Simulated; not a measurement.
# Al(100) / 3 × (3 Pd(100), 3 Al(100)) / Al(100): do interface resistances add?

Do coherent reflections add up in Al(100) / 3 × (3 Pd(100), 3 Al(100)) / Al(100)?

Calculated with an electronic-structure code; plane-wave DFT, PBE, PAW files; ballistic transport by layer matching (Landauer), zero bias; PAW set soft_1.

## Step 1: Starting point

The cell holds 24 atoms: 15 Al and 9 Pd. Its edges and angles: a = 2.862 Å, b = 2.862 Å, c = 46.523 Å, α = 90.0°, β = 90.0°, γ = 90.0°. It derives from Al and Pd. Regions: lead, 9 atoms (9 Al); films, 15 atoms (9 Pd and 6 Al). The structure is stacked along c, and the current runs across the ab planes.

## Step 2: With 3 films

The film is laid into the lead at the lead's in-plane lattice, and the cell closes on the lead's own image. The mesh across the current, 26×26, is finer than the density's, because channels open and close sharply across the zone. Energies from -1 to 1 eV in steps of 0.036 eV cover the slope of the Fermi function at 300 K, so the program can form a conductance.

Input file input.yaml:

```yaml
crystal:
  lattice:
    - [2.862347037, 0.0, 0.0]
    - [0.0, 2.862347037, 0.0]
    - [0.0, 0.0, 46.5226926149]
  atoms:
    - { symbol: Al, position: [0.0, 0.0, 0.021752664] }
    - { symbol: Al, position: [0.5, 0.5, 0.0652579919] }
    - { symbol: Al, position: [0.0, 0.0, 0.1087633199] }
    - { symbol: Al, position: [0.5, 0.5, 0.1522686479] }
    - { symbol: Pd, position: [0.0, 0.0, 0.1933224274] }
    - { symbol: Pd, position: [0.5, 0.5, 0.2319246586] }
    - { symbol: Pd, position: [0.0, 0.0, 0.2705268898] }
    - { symbol: Al, position: [0.5, 0.5, 0.3115806694] }
    - { symbol: Al, position: [0.0, 0.0, 0.3550859973] }
    - { symbol: Al, position: [0.5, 0.5, 0.3985913253] }
    - { symbol: Pd, position: [0.0, 0.0, 0.4396451048] }
    - { symbol: Pd, position: [0.5, 0.5, 0.478247336] }
    - { symbol: Pd, position: [0.0, 0.0, 0.5168495672] }
    - { symbol: Al, position: [0.5, 0.5, 0.5579033468] }
    - { symbol: Al, position: [0.0, 0.0, 0.6014086747] }
    - { symbol: Al, position: [0.5, 0.5, 0.6449140027] }
    - { symbol: Pd, position: [0.0, 0.0, 0.6859677823] }
    - { symbol: Pd, position: [0.5, 0.5, 0.7245700134] }
    - { symbol: Pd, position: [0.0, 0.0, 0.7631722446] }
    - { symbol: Al, position: [0.5, 0.5, 0.8042260242] }
    - { symbol: Al, position: [0.0, 0.0, 0.8477313521] }
    - { symbol: Al, position: [0.5, 0.5, 0.8912366801] }
    - { symbol: Al, position: [0.0, 0.0, 0.9347420081] }
    - { symbol: Al, position: [0.5, 0.5, 0.978247336] }
kpoints:
  mp_grid: { grid: [13, 13, 1] }
hamiltonian:
  xc: pbe
  pseudopotentials: { kind: paw, paw: { folder: soft_1 } }
scf:
  occupations: { method: fermi_dirac, width: 0.1 }
output:
  transmission: { leads: [[0, 1]], kmesh: [26, 26], e_range: [-1.0, 1.0], de: 0.036 }
  write_potential: true
  write_density: true
  volumetric_format: npy
  elf: true
```

Launch:

```sh
$ dft run input.yaml --threads 4 --pin off --max-ram 8192MiB --backend cpu --events-out ev --progress --plain --runs-dir out
```

Numbers of over 12 decimals in the logs are rounded to 6 here.

Log:

```text
Engine: dft, aarch64-unknown-linux-gnu
Pseudopotentials: kind: paw
Pseudopotential: Al, paw, valence charge 3, recommended cutoff 420 eV (normal), soft_1/Al.paw
Pseudopotential: Pd, paw, valence charge 18, recommended cutoff 420 eV (normal), soft_1/Pd.paw
Functional definition: PBE
  parameter kappa = 0.804
  parameter beta = 0.066725
  exchange = pbe_x(kappa = kappa, mu = beta*pi^2/3)
  correlation = pbe_c(beta = beta)
Crystal: 24 atoms, lattice volume = 381.162 Å³
Basis set: ecut = 420 eV, 7463 PW (Γ)
Bands: 128, of which v1, the nominal top of the filled ones, is band 104 counted from 1 (103 counted from 0)
Symmetry: 16 space group operations
Space group: P4/mmm (ITA 123), of the structure as read, at distance tolerance 7.3e-5 Å
k-points: 28 of 169
Non-local potential: Al, projectors of the file, l = 0: 2, l = 1: 2, l = 2: 1
Non-local potential: Pd, projectors of the file, l = 0: 2, l = 1: 2, l = 2: 2, l = 3: 1
PAW form: soft (Blöchl's): semilocal exchange-correlation on the pseudo side does not see the compensation charge
PAW one-centre angular grid: Al, 110 points (default); XC on 64 Gauss nodes
PAW one-centre angular grid: Pd, 590 points (default); XC on 64 Gauss nodes
Initial density: superposition of atomic densities (chi_scale 0.1, normalization cell, long waves of neutral atoms (reshape's long-wave potential 23.62 eV rms, cloud 2.60 Å wide))
Initial wavefunctions: pseudopotential atomic-orbital guess
Functional: x = pbe(κ = 0.804, μ = 0.219515), c = pbe(β = 0.066725)
SCF iter   1: F=—  HF=-70911.831707 eV  |F-HF|=—  |Δ(HF+E_count)|=         —  Δρ=3.20e-1  dr2=7.38e3  ethr=3.10e-3  ⟨swp⟩=7.5  Hψ=15904  notcnv=0
preconditioner: auto → Kerker (q_TF=auto, 2.464 Å⁻¹)  [metal: Δε(μ)=0.012 eV  Ē_g=5.554 eV  σ=0.100 eV  W_gap=0.03  n_scr=104 (ndim 8)  ℏωp=22.1 eV  f_vac=0.000  D(μ)=20.34/eV (n_scr^D=190)]
SCF iter   2: F=—  HF=-70838.547801 eV  |F-HF|=—  |Δ(HF+E_count)|=    7.33e1  Δρ=1.12e-1  dr2=1.37e3  ethr=3.10e-3  ⟨swp⟩=4.5  Hψ=9069  notcnv=0  defer=10
SCF iter   3: F=—  HF=-70825.070327 eV  |F-HF|=—  |Δ(HF+E_count)|=    1.35e1  Δρ=2.88e-2  dr2=2.56e1  ethr=3.10e-3  ⟨swp⟩=4.2  Hψ=7094  notcnv=0  defer=70
SCF iter   4: F=—  HF=-70824.164664 eV  |F-HF|=—  |Δ(HF+E_count)|=   9.06e-1  Δρ=1.56e-2  dr2=1.32e1  ethr=3.10e-3  ⟨swp⟩=2.9  Hψ=7147  notcnv=0  defer=116
SCF iter   5: F=—  HF=-70823.995721 eV  |F-HF|=—  |Δ(HF+E_count)|=   1.69e-1  Δρ=2.41e-3  dr2=9.99e-1  ethr=3.10e-3  ⟨swp⟩=1.4  Hψ=3495  notcnv=0  defer=116
SCF iter   6: F=—  HF=-70823.982694 eV  |F-HF|=—  |Δ(HF+E_count)|=   1.30e-2  Δρ=6.84e-4  dr2=2.71e-2  ethr=4.83e-4  ⟨swp⟩=1.5  Hψ=4121  notcnv=0  defer=155
SCF iter   7: F=—  HF=-70823.982035 eV  |F-HF|=—  |Δ(HF+E_count)|=   6.58e-4  Δρ=1.85e-4  dr2=1.27e-3  ethr=1.31e-5  ⟨swp⟩=1.0  Hψ=3445  notcnv=0  defer=154
SCF iter   8: F=—  HF=-70823.982029 eV  |F-HF|=—  |Δ(HF+E_count)|=   6.49e-6  Δρ=6.55e-5  dr2=4.72e-5  ethr=6.13e-7  ⟨swp⟩=1.3  Hψ=3626  notcnv=0  defer=154
SCF iter   9: F=—  HF=-70823.981896 eV  |F-HF|=—  |Δ(HF+E_count)|=   1.33e-4  Δρ=2.97e-5  dr2=3.67e-5  ethr=2.28e-8  ⟨swp⟩=2.2  Hψ=5121  notcnv=0  defer=154
SCF iter  10: F=—  HF=-70823.981896 eV  |F-HF|=—  |Δ(HF+E_count)|=   4.55e-7  Δρ=6.80e-6  dr2=5.50e-6  ethr=1.77e-8  ⟨swp⟩=1.0  Hψ=3425  notcnv=0  defer=154
SCF iter  11: F=—  HF=-70823.981896 eV  |F-HF|=—  |Δ(HF+E_count)|=   4.40e-8  Δρ=1.73e-6  dr2=1.66e-7  ethr=2.66e-9  ⟨swp⟩=1.0  Hψ=3425  notcnv=0  defer=154
SCF iter  12: F=-70823.981896 eV  HF=-70823.981896 eV  |F-HF|=3.14e-9  |Δ(HF+E_count)|=   1.11e-9  Δρ=4.29e-7  dr2=3.41e-9  ethr=4.83e-11  ⟨swp⟩=11.4  Hψ=12645  notcnv=0
SCF 1 converged in 12 iterations: F = -70823.981896 eV  dr2 = 3.41e-9
  greatest PAW one-centre occupation: 0.999 electrons in one spin orbital (limit 2), on the Pd atom at site 11 (counted from 0), in its partial waves of l = 0
transmission: 695 of 6930 steps passed
transmission: 1386 of 6930 steps passed
[...]
transmission: 6930 of 6930 steps passed
SCF converged after 12 iterations
Free energy (F): -70823.981896 eV
Harris-Foulkes:  -70823.981896 eV  (|F-HF|=3.14e-9)
Internal energy: -70823.566788 eV  (E = F + TS)
E sigma→0 (E₀):  -70823.774342 eV
Entropy (-TS):   -0.415107 eV (-17.296 meV/atom)
Fermi energy:    12.009595 eV
--- Per-component energies (eV) ---
  E_band       = -2171.582090
  E_kinetic    = 4378.660982
  E_local      = -196102.454032  (includes V_loc(G=0)·N_el)
  E_nonlocal   = 3482.382062
  E_hartree    = 95990.054134
  E_xc         = -1813.984770
  E_vxc        = -2017.091419  (∫ρ·V_xc dr)
  E_paw        = -41339.021196  (= ΣΔE_a)
  E_vpaw       = -3893.193810  (= ΣTr[D̂ρ^β])
  E_aug_tail   = 0.002054  (compensation charges beyond the density's cutoff)
  E_ewald      = 64580.793978
  E_smearing   = -0.415107  (= −TS)
  E_closure    = -0.000000  (closes the sum)
  Σ components = -70823.981896   (vs F -70823.981896, Δ=0.00e0)
--- Band table (eV; the first three rows and the last of 28) ---
  k-point 0: bands = [... 100 lower, 11.6426, 11.6426, 11.6959, 12.2862, 13.1142, 13.1303, 14.3203, 15.3818, ... 20 higher]
  k-point 1: bands = [... 100 lower, 11.5873, 11.5873, 11.8805, 12.6141, 13.4168, 13.4297, 14.5323, 15.5024, ... 20 higher]
  k-point 2: bands = [... 100 lower, 11.6917, 11.6917, 12.2369, 13.0662, 13.4155, 13.6622, 13.8978, 13.9675, ... 20 higher]
  k-point 27: bands = [... 100 lower, 11.8195, 11.8769, 11.8826, 11.9165, 12.1283, 12.1868, 12.2364, 12.2608, ... 20 higher]
--- Transmission ---
  basis      : 69 plane waves across, 66 finite elements along
  points     : 105, standing for a mesh of 26 x 26
  filling    : by the input's occupations and mesh, since the crystals that have channels conduct as metals do. If one of these is a semiconductor, that mesh has misplaced its level
  energies   : 56 from -1.000000 to 0.980000 eV about the Fermi level, 0.036000 eV apart; the leads are filled to 0.000000 eV, and channels, transmission and decay are at 0.008000 eV
  crystal 0  : Al1, at the sites [0, 1], period 2.0240 Å, over 18.22 Å; its Hamiltonian steps by up to 33.4 meV: too much for a lead, lay more layers or, if its atoms are ordered, name the step of that order
    offset         : up to 0.0000 Å between an atom of the period and one for which it stands
    filled         : 16.6 meV under the level at which it is neutral
    channels       : 1.628698e0 a spin
    conductance    : 1.5307e15 S/m² at 300 K; may be off by some 0.0 % by where its bands' edges are placed, 5.4 % from the k-mesh, 0.1 % from the distance to neutral
    slowest decay  : 0.0268 /Å at (0.5000, 0.4615)
  junction   : crystal 0 to crystal 0, -0.70 to 43.80 Å
    transmission   : 2.725201e-1 a spin
    conductance    : 2.5528e14 S/m² at 300 K (2.5596e14 on every other point, 2.5521e14 on every other energy)
    error estimate : 0.0 % from the energy spacing and 0.0 % from band edges of the leads and from resonances (wavevectors taken as independent; lower de), 15.3 % from the k-mesh, 52.1 % from the steps of its leads' Hamiltonians or their offsets (lay more layers), 0.1 % from the distance to neutral
    resistance     : 3.2640e-3 Ω µm² beyond half of each lead's own
```

Wall time 4.7 min (4 threads of Arm Neoverse V1, shared host); peak memory 1.7 GiB.

Numbers from this step:

```
free energy                                                                : -70823.9819 eV
energy at zero smearing                                                    : -70823.7743 eV
Fermi energy                                                               : 12.01 eV
cell area                                                                  : 8.193 Å²
step of the lead's potential                                               : 33.4 meV
ballistic conductance of the lead                                          : 1.53e15 S/m²
estimated errors of the lead's conductance                                 : 0, 5.4, 0.1 % (band edges, k-mesh, distance from neutral)
lead conductance per cell                                                  : 1.619 G₀
conductance of the junction                                                : 2.55e14 S/m²
junction conductance per cell                                              : 0.2699 G₀
estimated errors of the junction's conductance                             : 0, 0, 15.3, 52.1, 0.1 % (energy step, band edges, k-mesh, leads' steps, distance from neutral)
area resistance that the stack adds (contact term taken off, spin by spin) : 3.264 fΩ m²
```

Per spin. Table of transmission, zone mean by energy, zero at the Fermi level:

energy (eV), transmission, zone mean and a bar from the least value:
```
   -1.000      0.523 #############################
   -0.964      0.538 ##############################
   -0.892      0.497 ##########################
   -0.856      0.483 #########################
   -0.784      0.445 ######################
   -0.748      0.370 ###############
   -0.676      0.346 #############
   -0.640      0.288 ########
   -0.568      0.280 #######
   -0.532      0.236 ###
   -0.460      0.208 
   -0.424      0.203 
   -0.352      0.209 #
   -0.316      0.237 ###
   -0.244      0.279 #######
   -0.208      0.288 ########
   -0.136      0.269 ######
   -0.100      0.263 #####
   -0.028      0.266 ######
    0.008      0.273 ######
    0.080      0.252 ####
    0.116      0.247 ####
    0.188      0.277 #######
    0.224      0.279 #######
    0.260      0.311 ##########
    0.296      0.271 ######
    0.332      0.288 ########
    0.404      0.316 ##########
    0.440      0.295 ########
    0.512      0.340 ############
    0.548      0.309 #########
    0.620      0.332 ############
    0.656      0.365 ###############
    0.728      0.319 ##########
    0.764      0.354 ##############
    0.836      0.361 ##############
    0.872      0.368 ###############
    0.944      0.361 ##############
    0.980      0.369 ###############
```

Per spin. Open channels, zone mean, lead against energy, zero at the Fermi level:

```csv
energy (eV),"open channels, zone mean, lead"
-1.000,1.54
-0.928,1.59
-0.856,1.58
-0.784,1.55
-0.712,1.56
-0.676,1.56
-0.604,1.55
-0.532,1.54
-0.460,1.52
-0.388,1.53
-0.316,1.55
-0.244,1.56
-0.172,1.61
-0.100,1.57
-0.028,1.62
0.008,1.63
0.080,1.60
0.152,1.66
0.224,1.67
0.296,1.71
0.368,1.77
0.440,1.76
0.512,1.77
0.584,1.77
0.656,1.75
0.692,1.73
0.764,1.76
0.836,1.80
0.908,1.82
0.980,1.84
```

Transmission over k1 and k2. At 0.0080 eV from the Fermi level.

log10 of the mean of each cell. Values, 12 rows by 16 columns:
```
-0.7 -0.9 -0.5 -0.8 -0.9 -1.7 -0.8 -0.3 -0.4 -0.4 -1.2 -1.3 -0.8 -0.5 -0.9 -0.6
-0.7 -0.6  0.0 -0.3 -0.6 -0.9 -1.0 -0.6 -0.7 -0.7 -1.2 -0.7 -0.5 -0.2 -0.1 -0.6
-3.3 -0.6 -0.4 -1.0 -1.2 -1.0 -0.4 -0.1 -0.3 -0.1 -0.8 -1.0 -1.4 -0.9 -0.3 -1.2
-4.4 -1.3 -0.9 -0.8 -1.0 -0.2 -0.1 -0.4 -0.8 -0.2 -0.1 -0.5 -1.3 -0.8 -0.9 -1.7
-1.0 -0.8 -1.2 -0.4 -0.2 -0.1 -0.7 -2.1 -2.3 -1.4 -0.4 -0.1 -0.3 -0.7 -1.0 -0.7
-0.2 -0.5 -0.8 -0.3 -0.2 -1.1 -2.2 -2.0 -1.6 -2.2 -2.1 -0.6 -0.2 -0.4 -0.9 -0.3
-0.2 -0.5 -1.0 -0.1 -0.2 -0.5 -1.6 -2.3 -2.1 -2.3 -1.2 -0.2 -0.2 -0.3 -1.1 -0.3
-5.1 -1.0 -1.1 -1.2 -0.4 -0.1 -0.3 -1.1 -1.9 -0.7 -0.1 -0.1 -0.7 -1.3 -1.0 -1.3
-3.9 -0.8 -0.6 -0.8 -2.3 -0.6 -0.2 -0.2 -0.4 -0.1 -0.2 -1.2 -1.7 -0.8 -0.5 -1.3
-0.9 -0.6 -0.2 -0.9 -0.9 -0.9 -0.7 -0.2 -0.4 -0.2 -1.5 -0.8 -1.1 -0.6 -0.2 -0.7
-0.9 -0.9 -0.2 -0.3 -0.5 -1.1 -0.8 -0.9 -0.8 -1.0 -1.0 -0.8 -0.4 -0.3 -0.3 -1.0
-0.2 -0.8 -0.6 -1.4 -1.9 -2.6 -1.1 -0.2 -0.2 -0.4 -2.0 -2.3 -1.7 -0.7 -1.0 -0.5
```
Columns: k1 (b1) from -0.5 to 0.462; rows upwards: k2 (b2) from -0.5 to 0.462.

Open channels over k1 and k2. At 0.0080 eV from the Fermi level.

Values, 12 rows by 16 columns, each cell a mean:
```
2.68 3.32 1.83 1.97 2.00 1.96 1.92 1.92 1.92 1.92 1.92 1.99 2.00 1.82 2.33 3.65
1.85 1.99 2.93 2.41 1.53 1.21 1.00 1.00 1.00 1.00 1.00 1.36 1.76 2.79 2.66 1.73
2.00 2.00 2.04 1.46 1.02 1.23 1.62 1.69 1.69 1.69 1.44 1.16 1.05 1.83 2.01 2.00
2.00 1.95 1.32 1.00 1.49 1.23 1.23 1.23 1.23 1.23 1.23 1.40 1.24 1.00 1.66 2.00
2.00 1.85 1.00 1.26 1.88 1.00 1.00 1.00 1.00 1.00 1.00 1.31 1.83 1.00 1.23 2.00
2.00 1.85 1.00 1.31 1.92 1.00 1.00 1.00 1.00 1.00 1.00 1.31 1.92 1.00 1.23 2.00
2.00 1.85 1.00 1.31 1.92 1.00 1.00 1.00 1.00 1.00 1.00 1.31 1.92 1.00 1.23 2.00
2.00 1.87 1.07 1.12 1.73 1.00 1.00 1.00 1.00 1.00 1.00 1.31 1.54 1.00 1.33 2.00
2.00 2.00 1.59 1.02 1.22 1.46 1.66 1.69 1.69 1.69 1.57 1.41 1.09 1.11 1.88 2.00
2.00 1.86 2.56 2.18 1.09 1.00 1.20 1.23 1.23 1.23 1.11 1.00 1.31 2.64 2.24 1.88
2.59 2.65 2.59 2.11 1.89 1.63 1.38 1.38 1.38 1.38 1.38 1.81 1.96 2.19 2.81 2.46
2.15 3.16 1.78 1.99 2.00 2.00 2.00 2.00 2.00 2.00 2.00 2.00 2.00 1.96 2.20 2.83
```
Columns: k1 (b1) from -0.5 to 0.462; rows upwards: k2 (b2) from -0.5 to 0.462.

ELF in the ca plane at fractional y = 0.000, with atoms of Al and Pd within 0.2 Å of it. It is the smooth field of the valence electrons, not physical close to the nuclei.

Values, 5 rows by 16 columns, each cell a mean:
```
0.34 0.25 0.43 0.35 0.37 0.22 0.42 0.27 0.36 0.37 0.19 0.22 0.36 0.35 0.27 0.46
0.60 0.60 0.55 0.52 0.60 0.60 0.55 0.43 0.28 0.27 0.20 0.20 0.29 0.29 0.45 0.58
0.60 0.61 0.59 0.59 0.59 0.62 0.58 0.51 0.26 0.21 0.21 0.21 0.20 0.30 0.53 0.59
0.55 0.50 0.51 0.46 0.56 0.49 0.51 0.37 0.32 0.33 0.19 0.20 0.36 0.30 0.39 0.55
0.28 0.25 0.39 0.31 0.30 0.23 0.39 0.24 0.36 0.34 0.19 0.23 0.32 0.35 0.24 0.42
```
Columns run along c (16.0 Å, from fractional 0.00 to 0.34 of the cell), rows up along a (2.9 Å). Atoms in or near the plane, at fractional coordinates: Al at (0.02, 0.00), Al at (0.11, 0.00), Pd at (0.19, 0.00), Pd at (0.27, 0.00).

Valence density in the ca plane at fractional y = 0.000, with atoms of Al and Pd within 0.2 Å of it. It is the smooth field of the valence electrons, not physical close to the nuclei.

Values in e/Å³, 5 rows by 16 columns, each cell a mean:
```
 0  0  0  0  0  0  0  0  4  6  0  0  8  2  0  0
 0  0  0  0  0  0  0  0  1  1  0  0  1  0  0  0
 0  0  0  0  0  0  0  0  0  0  0  0  0  0  0  0
 0  0  0  0  0  0  0  0  1  2  0  0  2  1  0  0
 0  0  0  0  0  0  0  0  6  9  0  1 11  3  0  0
```
Columns run along c (16.0 Å, from fractional 0.00 to 0.34 of the cell), rows up along a (2.9 Å). Atoms in or near the plane, at fractional coordinates: Al at (0.02, 0.00), Al at (0.11, 0.00), Pd at (0.19, 0.00), Pd at (0.27, 0.00).

Electrostatic potential energy in the ca plane at fractional y = 0.000, with atoms of Al and Pd within 0.2 Å of it. With pseudopotentials it is smooth inside the atoms' cores, unlike the true potential.

Ten even steps from '0' (-47 eV) to '9' (15 eV), each cell a mean:
```
77997799999879977999997200279999720027999997
87777899999877778999998533589999853358999998
98888999999988889999999887899999987889999999
99999999999999999999999999999999999999999999
99889999999998899999999999999999999999999999
98777999999987778999999755799999975579999998
87887899999877877999998311379999730148999997
77997799999879987999997100169999610027999997
```
Columns run along c (16.0 Å, from fractional 0.00 to 0.34 of the cell; values clipped at the 3rd and 97th percentile), rows up along a (2.9 Å). Atoms in or near the plane, at fractional coordinates: Al at (0.02, 0.00), Al at (0.11, 0.00), Pd at (0.19, 0.00), Pd at (0.27, 0.00).

The lead's potential steps by 33 meV from period to period, which the log calls too much for a lead. The program estimates the junction's conductance to 15 % from the k-mesh, 0.1 % from the leads' distance from neutral and 52 % from their steps; more lead layers would test the latter.

By hand: 1/G − 1/G_lead = 1/0.2553 − 1/1.531 = 3.26 fΩ m² with G in 10¹⁵ S/m².

[end of part 1 of 2]

[Logs are printed without paths, hosts, clocks, repeated set-up lines and the standing remarks that a program may print on its own settings, such as how far it seeks lower states.]

[Hosts, paths, dates, database ids (printed as entryN), source tags and the programs' standing remarks are cut or masked in the printed files.]
